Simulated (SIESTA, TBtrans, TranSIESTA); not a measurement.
# Green-function transport: 3 W atoms in a Li chain (relaxed at zero bias, lead layers held), part 2 of 6

Aim: the current through 3 W atoms in a Li chain (relaxed at zero bias, lead layers held) as the bias grows, with the potential solved under bias. The current runs along the third cell vector; the first and last atoms are layers of the leads.

SIESTA 5.4.2, TranSIESTA 5.4.2 and TBtrans 5.4.2; PBE, numerical atomic orbitals (DZP), PseudoDojo norm-conserving files converted to PSML; Green functions with half-infinite leads (the session's first sound run).

So far. Step 2 (Relaxing the channel): The path lists 9 of the run's 10 geometries; the energy of the last one is missing from the table. From the first geometry to the last the energy changes by -0.209 eV. Step 3 (One principal layer of the lead): SIESTA lists orbital radii in bohr. The longest on the lead's atoms, 8.99 bohr, is 4.76 Å, so two such orbitals overlap up to 9.51 Å; the nearest atoms of layers two apart are 11.80 Å apart.

### 4. The junction at zero bias, case first run

This step: PBE, numerical atomic orbitals (DZP), PseudoDojo norm-conserving files converted to PSML; open system by non-equilibrium Green functions (TranSIESTA 5.4.2).

System of this step: 3 W atoms in a Li chain as built, then relaxed. The cell holds 13 atoms: 10 Li and 3 W. Its edges and angles: a = 9.000 Å, b = 9.000 Å, c = 36.002 Å, α = 90.0°, β = 90.0°, γ = 90.0°. Regions: left electrode layer, 3 atoms (3 Li); scattering region, 7 atoms (4 Li and 3 W); right electrode layer, 3 atoms (3 Li). Vacuum lies along a and b. The structure's axis is c.

The scattering region is made self-consistent with the leads attached; the density comes from a contour in the complex plane, and the charge is free to flow in or out.

Contents of DEV.fdf:

```
SystemLabel DEV
NumberOfAtoms 13
NumberOfSpecies 2
%block ChemicalSpeciesLabel
  1 3 Li
  2 74 W
%endblock ChemicalSpeciesLabel
LatticeConstant 1.0 Ang
%block LatticeVectors
  9.000000 0.000000 0.000000
  0.000000 9.000000 0.000000
  0.000000 0.000000 36.001600
%endblock LatticeVectors
AtomicCoordinatesFormat Ang
%block AtomicCoordinatesAndAtomicSpecies
  4.500000 4.500000 1.475000 1
  4.500000 4.500000 4.425000 1
  4.500000 4.500000 7.375000 1
  4.500000 4.500000 10.236788 1
  4.500000 4.500000 13.101468 1
  4.500000 4.500000 15.798036 2
  4.500000 4.500000 18.000778 2
  4.500000 4.500000 20.203522 2
  4.500000 4.500000 22.900096 1
  4.500000 4.500000 25.764780 1
  4.500000 4.500000 28.626600 1
  4.500000 4.500000 31.576600 1
  4.500000 4.500000 34.526600 1
%endblock AtomicCoordinatesAndAtomicSpecies
XC.Functional GGA
XC.Authors PBE
PAO.BasisSize DZP
PAO.EnergyShift 0.01 Ry
PAO.SplitNorm 0.15
Mesh.Cutoff 300 Ry
ElectronicTemperature 300 K
Spin non-polarized
MaxSCFIterations 200
SCF.MustConverge true
SCF.DM.Tolerance 0.002
SCF.H.Tolerance 0.03 eV
TS.SCF.DM.Tolerance 0.0001
TS.SCF.H.Tolerance 2.205e-04 Ry
SCF.Mixer.Method Pulay
SCF.Mixer.Weight 0.1
SCF.Mixer.History 10
WriteMullikenPop 1
PAO.Polarization.NonPerturbative true
%block kgrid.MonkhorstPack
  1 0 0 0.0
  0 1 0 0.0
  0 0 5 0.0
%endblock kgrid.MonkhorstPack
%block TS.Elecs
  Left
  Right
%endblock TS.Elecs
%block TS.Elec.Left
  HS ELEC.TSHS
  DM-init bulk
  chemical-potential Left
  semi-inf-direction -A3
  electrode-position 1
  bulk true
  Eta 0.0001 eV
  Out-of-core true
  tbt.Out-of-core false
%endblock TS.Elec.Left
%block TS.Elec.Right
  HS ELEC.TSHS
  DM-init bulk
  chemical-potential Right
  semi-inf-direction +A3
  electrode-position end -1
  bulk true
  Eta 0.0001 eV
  Out-of-core true
  tbt.Out-of-core false
%endblock TS.Elec.Right
%block TS.ChemPots
  Left
  Right
%endblock TS.ChemPots
%block TS.ChemPot.Left
  mu V/2
  contour.eq
    begin
      C-Left
      T-Left
    end
%endblock TS.ChemPot.Left
%block TS.Contour.C-Left
  part circle
  from -100.0 eV + V/2 to -10 kT + V/2
  points 40
  method g-legendre
%endblock TS.Contour.C-Left
%block TS.Contour.T-Left
  part tail
  from prev to inf
  points 10
  method g-fermi
%endblock TS.Contour.T-Left
%block TS.ChemPot.Right
  mu -V/2
  contour.eq
    begin
      C-Right
      T-Right
    end
%endblock TS.ChemPot.Right
%block TS.Contour.C-Right
  part circle
  from -100.0 eV - V/2 to -10 kT - V/2
  points 40
  method g-legendre
%endblock TS.Contour.C-Right
%block TS.Contour.T-Right
  part tail
  from prev to inf
  points 10
  method g-fermi
%endblock TS.Contour.T-Right
TS.Elecs.Neglect.Principal true
TS.Contours.Eq.Pole 2.5 eV
%block TS.Contours.nEq
  neq
%endblock TS.Contours.nEq
%block TS.Contour.nEq.neq
  part line
  from -|V|/2 - 5 kT to |V|/2 + 5 kT
  delta 0.02 eV
  method mid-rule
%endblock TS.Contour.nEq.neq
SaveElectrostaticPotential true
DM.UseSaveDM true
SolutionMethod transiesta
TS.Voltage 0 eV
TS.SCF.dQ.Converge false
TS.Contours.nEq.Eta 0.005 eV
```

The run is started by

```
OMP_NUM_THREADS=1 mpirun -n 4 siesta DEV.fdf > main.scf0.out
```

What it wrote:

```text
[set-up: chosen lines alone; mixer, timer, moment and ruler lines and repeats of a warning are left out throughout]
                           *  WELCOME TO SIESTA  *
reinit: Reading from file DEV.fdf
reinit: System Label: DEV
Semicore shell(s) with  2 electrons included in the valence for Li
Semicore shell(s) with  8 electrons included in the valence for W
# WARNING: This information might be incomplete!
siesta: System type = bulk
initatomlists: Number of atoms, orbitals, and projectors:     13   117   176
redata: Spin configuration                          = none
redata: Mesh Cutoff                                 =   300.0000 Ry
redata: Max. number of SCF Iter                     =      200
Total number of electrons:    72.000000
siesta: k-grid: Number of k-points = 3
ts: Voltage                                         =    0.0000 Volts
ts: Electronic temperature                          =  300.000000 K
ts: Solution method                                 =    BTD
ts:           >> Electrodes <<
ts: >> Left
ts:   Semi-infinite direction for electrode         = negative wrt. E3
ts:   Chemical shift                                =    0.000000 eV
ts:   Electronic temperature                        =  300.000000 K
ts:   Bulk H, S in electrode region                 =    T
ts: >> Right
ts:   Semi-infinite direction for electrode         = positive wrt. E3
ts:   Chemical shift                                =    0.000000 eV
ts:   Electronic temperature                        =  300.000000 K
ts:   Bulk H, S in electrode region                 =    T
ts:            >> Residual contour <<
ts:    Number of poles                              =   16
ts:          >> Equilibrium contour <<
 Left principal cell is perfect!
 Right principal cell is perfect!
Attempting to read DM, EDM from TSDE file... Failed...
Attempting to read DM from file... Failed...
transiesta: Initialization run using siesta
InitMesh: MESH = 96 x 96 x 384 = 3538944
InitMesh: Mesh cutoff (required, used) =   300.000   314.428 Ry
[...]
iscf     Eharris(eV)        E_KS(eV)     FreeEng(eV)     dDmax    Ef(eV) dHmax(eV)
   scf:    1    -7732.675414    -7990.229786    -7990.247810  1.030519 -2.796258 72.246323
   scf:    2    -6410.766545    -7686.355791    -7686.427468  2.151104 -6.658343136.267763
   scf:    3    -8236.949733    -8085.325748    -8085.345750  1.583550 -4.000397 37.799570
   scf:    4    -8019.509714    -8055.046481    -8055.086018  0.173642 -4.170096 54.689295
   scf:    5    -8134.675484    -8110.711771    -8110.738101  0.534665 -3.787210 14.285400
   scf:    6    -8085.410293    -8100.352702    -8100.380547  0.278964 -3.971727 25.546804
   scf:    7    -8098.373622    -8113.260491    -8113.272669  0.482263 -3.494472 13.193712
   scf:    8    -8113.454000    -8113.541152    -8113.565085  0.096544 -3.368116 11.773443
   scf:    9    -8115.471670    -8114.624961    -8114.652635  0.049295 -3.344196  7.854579
   scf:   10    -8115.188461    -8115.629119    -8115.648902  0.087599 -3.473543  1.980848
   scf:   11    -8115.691664    -8115.675179    -8115.696552  0.017732 -3.483092  1.456051
   scf:   12    -8113.712528    -8115.192405    -8115.231859  0.155106 -3.489818  5.167471
   scf:   13    -8115.730287    -8115.482491    -8115.520675  0.029192 -3.468131  3.822929
   scf:   14    -8115.897340    -8115.846621    -8115.876427  0.077419 -3.429152  0.196858
   scf:   15    -8115.830259    -8115.839770    -8115.870752  0.005750 -3.430942  0.509695
   scf:   16    -8115.850244    -8115.846909    -8115.877062  0.009613 -3.426069  0.140676
   scf:   17    -8115.848501    -8115.847899    -8115.877493  0.001505 -3.425717  0.011541
SCF Convergence by DM+H criterion
max |DM_out - DM_in|         :     0.0015045127
max |H_out - H_in|      (eV) :     0.0115406356
SCF cycle converged after 17 iterations
[...]
*  WELCOME TO TRANSIESTA  *
[...]
transiesta: Initializing bulk DM in electrodes.
[...]
transiesta: Charge distribution, target =     72.00000
Total charge                  [Q]  :     72.00218
Device                        [D]  :     53.45284
Left                          [E1] :     8.48522
Left                 / device [C1] :     0.53205
Right                         [E2] :     8.48522
Right                / device [C2] :     0.53206
Other                         [O]  :      0.51478
Excess charge                [dQ]  :  2.18190E-03
ts-q:         D        E1        C1        E2        C2         dQ
ts-q:    53.502     8.485     0.506     8.485     0.506 -0.644E-03
[...]
iscf     Eharris(eV)        E_KS(eV)     FreeEng(eV)     dDmax    Ef(eV) dHmax(eV)
ts-scf:    1    -8200.418316    -8200.366781    -8200.366781  0.051013 -3.425717  0.752204
ts-q:    54.248     8.485     0.509     8.485     0.509  0.752E+00
ts-scf:    2    -8199.312238    -8201.491906    -8201.491906  0.173757 -3.425717  7.761914
ts-q:    53.535     8.485     0.503     8.485     0.503  0.270E-01
ts-scf:    3    -8197.916237    -8200.462002    -8200.462002  0.159926 -3.425717  0.247696
ts-q:    53.546     8.485     0.502     8.485     0.502  0.360E-01
ts-scf:    4    -8200.512901    -8200.489252    -8200.489252  0.007812 -3.425717  0.167120
ts-q:    53.554     8.485     0.501     8.485     0.501  0.419E-01
ts-scf:    5    -8200.521999    -8200.506746    -8200.506746  0.005716 -3.425717  0.127598
ts-q:    53.547     8.485     0.501     8.485     0.501  0.338E-01
ts-scf:    6    -8200.449776    -8200.478285    -8200.478285  0.001729 -3.425717  0.054775
ts-q:    53.533     8.485     0.500     8.485     0.500  0.180E-01
ts-scf:    7    -8200.371771    -8200.425673    -8200.425673  0.004541 -3.425717  0.118432
ts-q:    53.545     8.485     0.500     8.485     0.500  0.303E-01
ts-scf:    8    -8200.511563    -8200.468912    -8200.468912  0.003816 -3.425717  0.033852
ts-q:    53.548     8.485     0.500     8.485     0.500  0.335E-01
ts-scf:    9    -8200.498679    -8200.483823    -8200.483823  0.000873 -3.425717  0.061530
ts-q:    53.544     8.485     0.500     8.485     0.500  0.302E-01
ts-scf:   10    -8200.461368    -8200.472616    -8200.472616  0.001013 -3.425717  0.020548
ts-q:    53.543     8.485     0.500     8.485     0.500  0.288E-01
ts-scf:   11    -8200.463372    -8200.468000    -8200.468000  0.000402 -3.425717  0.003292
ts-q:    53.543     8.485     0.500     8.485     0.500  0.286E-01
ts-scf:   12    -8200.466914    -8200.467458    -8200.467458  0.000066 -3.425717  0.000689
SCF Convergence by DM+H criterion
max |DM_out - DM_in|         :     0.0000664730
max |H_out - H_in|      (eV) :     0.0006893285
     Q(TS) - Q(dev)          :     0.0286276366
SCF cycle converged after 12 iterations
[...]
siesta: E_KS(eV) =            -8115.9377
[...]
Max    0.078095    constrained
[...]
Max    0.078095    constrained
[...]
transiesta: Charge distribution, target =     72.00000
Total charge                  [Q]  :     72.02863
Device                        [D]  :     53.54276
Left                          [E1] :     8.48522
Left                 / device [C1] :     0.50032
Right                         [E2] :     8.48522
Right                / device [C2] :     0.50032
Other                         [O]  :      0.51478
Excess charge                [dQ]  :  2.86276E-02
[...]
siesta: Final energy (eV):
siesta:  Band Struct. =   -2369.278173
siesta:       Kinetic =    3088.257765
siesta:       Hartree =    7618.854828
siesta:         Edftu =       0.000000
siesta:       Eso     =       0.000000
siesta:    Ext. field =       0.000000
siesta:         Exch. =   -1677.806898
siesta:         Corr. =    -106.937268
siesta:     Bulk bias =       0.000000
siesta:   Exch.-corr. =   -1784.744166
siesta:  Ion-electron =  -19210.034621
siesta:       Ion-ion =    2171.728463
siesta:       Ekinion =       0.000000
siesta: D3 dispersion =       0.000000
siesta:         Total =   -8115.937731
ts:         E-dN  =       0.000000
ts:     Band Stru =   -1730.549657
ts:       Kinetic =    2243.554634
ts:      Ion-elec =  -18449.861216
ts:         Total =   -8200.467458
siesta:         Fermi =      -3.425717
siesta: Atomic forces (eV/Ang):
siesta:      1   -0.000000    0.000000   -0.001850
siesta:      2   -0.000000    0.000000    0.030984
siesta:      3    0.000000   -0.000000   -0.025315
siesta:      4   -0.000000    0.000000   -0.078095
siesta:      5    0.000000    0.000000   -0.028439
siesta:      6   -0.000000   -0.000000    0.008288
siesta:      7    0.000000   -0.000000    0.000032
siesta:      8    0.000000   -0.000000   -0.008269
siesta:      9    0.000000   -0.000000    0.028439
siesta:     10    0.000000    0.000000    0.078088
siesta:     11   -0.000000    0.000000    0.025307
siesta:     12    0.000000   -0.000000   -0.030971
siesta:     13   -0.000000    0.000000    0.001846
siesta: ----------------------------------------
siesta:    Tot   -0.000000   -0.000000    0.000046
[...]
WARNING: BASIS_ENTHALPY and BASIS_HARRIS_ENTHALPY files are deprecated. They will be removed in future releases.
[...]
Mulliken Atomic Populations:
Atom #   charge [q] valence [e]  Species
     1    -0.000001    3.000001  Li
     2    -0.002618    3.002618  Li
     3     0.009847    2.990153  Li
     4     0.044818    2.955182  Li
     5    -0.183376    3.183376  Li
     6     0.200148   13.799852  W
     7    -0.166267   14.166267  W
     8     0.200147   13.799853  W
     9    -0.183373    3.183373  Li
    10     0.044821    2.955179  Li
    11     0.009844    2.990156  Li
    12    -0.002616    3.002616  Li
    13    -0.000001    3.000001  Li
--------------------
 Total    -0.028628
dhscf: Vacuum level (max, mean) =    0.088153   -0.035830 eV
[...]
Job completed
Job completed
```

Run time: 29 s. Hardware: 4 MPI ranks of Arm Neoverse V2, shared host; peak memory 1.2 GiB.

Numbers from this step:

```
orbitals                         : 117
excess charge of the open region : 0.0286 e
```

The open region is not held to a fixed charge; it ends 0.029 electron over neutrality, which is small.

(Continued in part 3 of 6.)

[Logs are printed without paths, hosts, clocks, repeated set-up lines and the standing remarks that a program may print on its own settings, such as how far it seeks lower states.]

[Hosts, paths, dates, database ids (printed as entryN), source tags and the programs' standing remarks are cut or masked in the printed files.]

[The hand estimate by Mott's formula is printed only where it lies within 25 % of the full integral.]
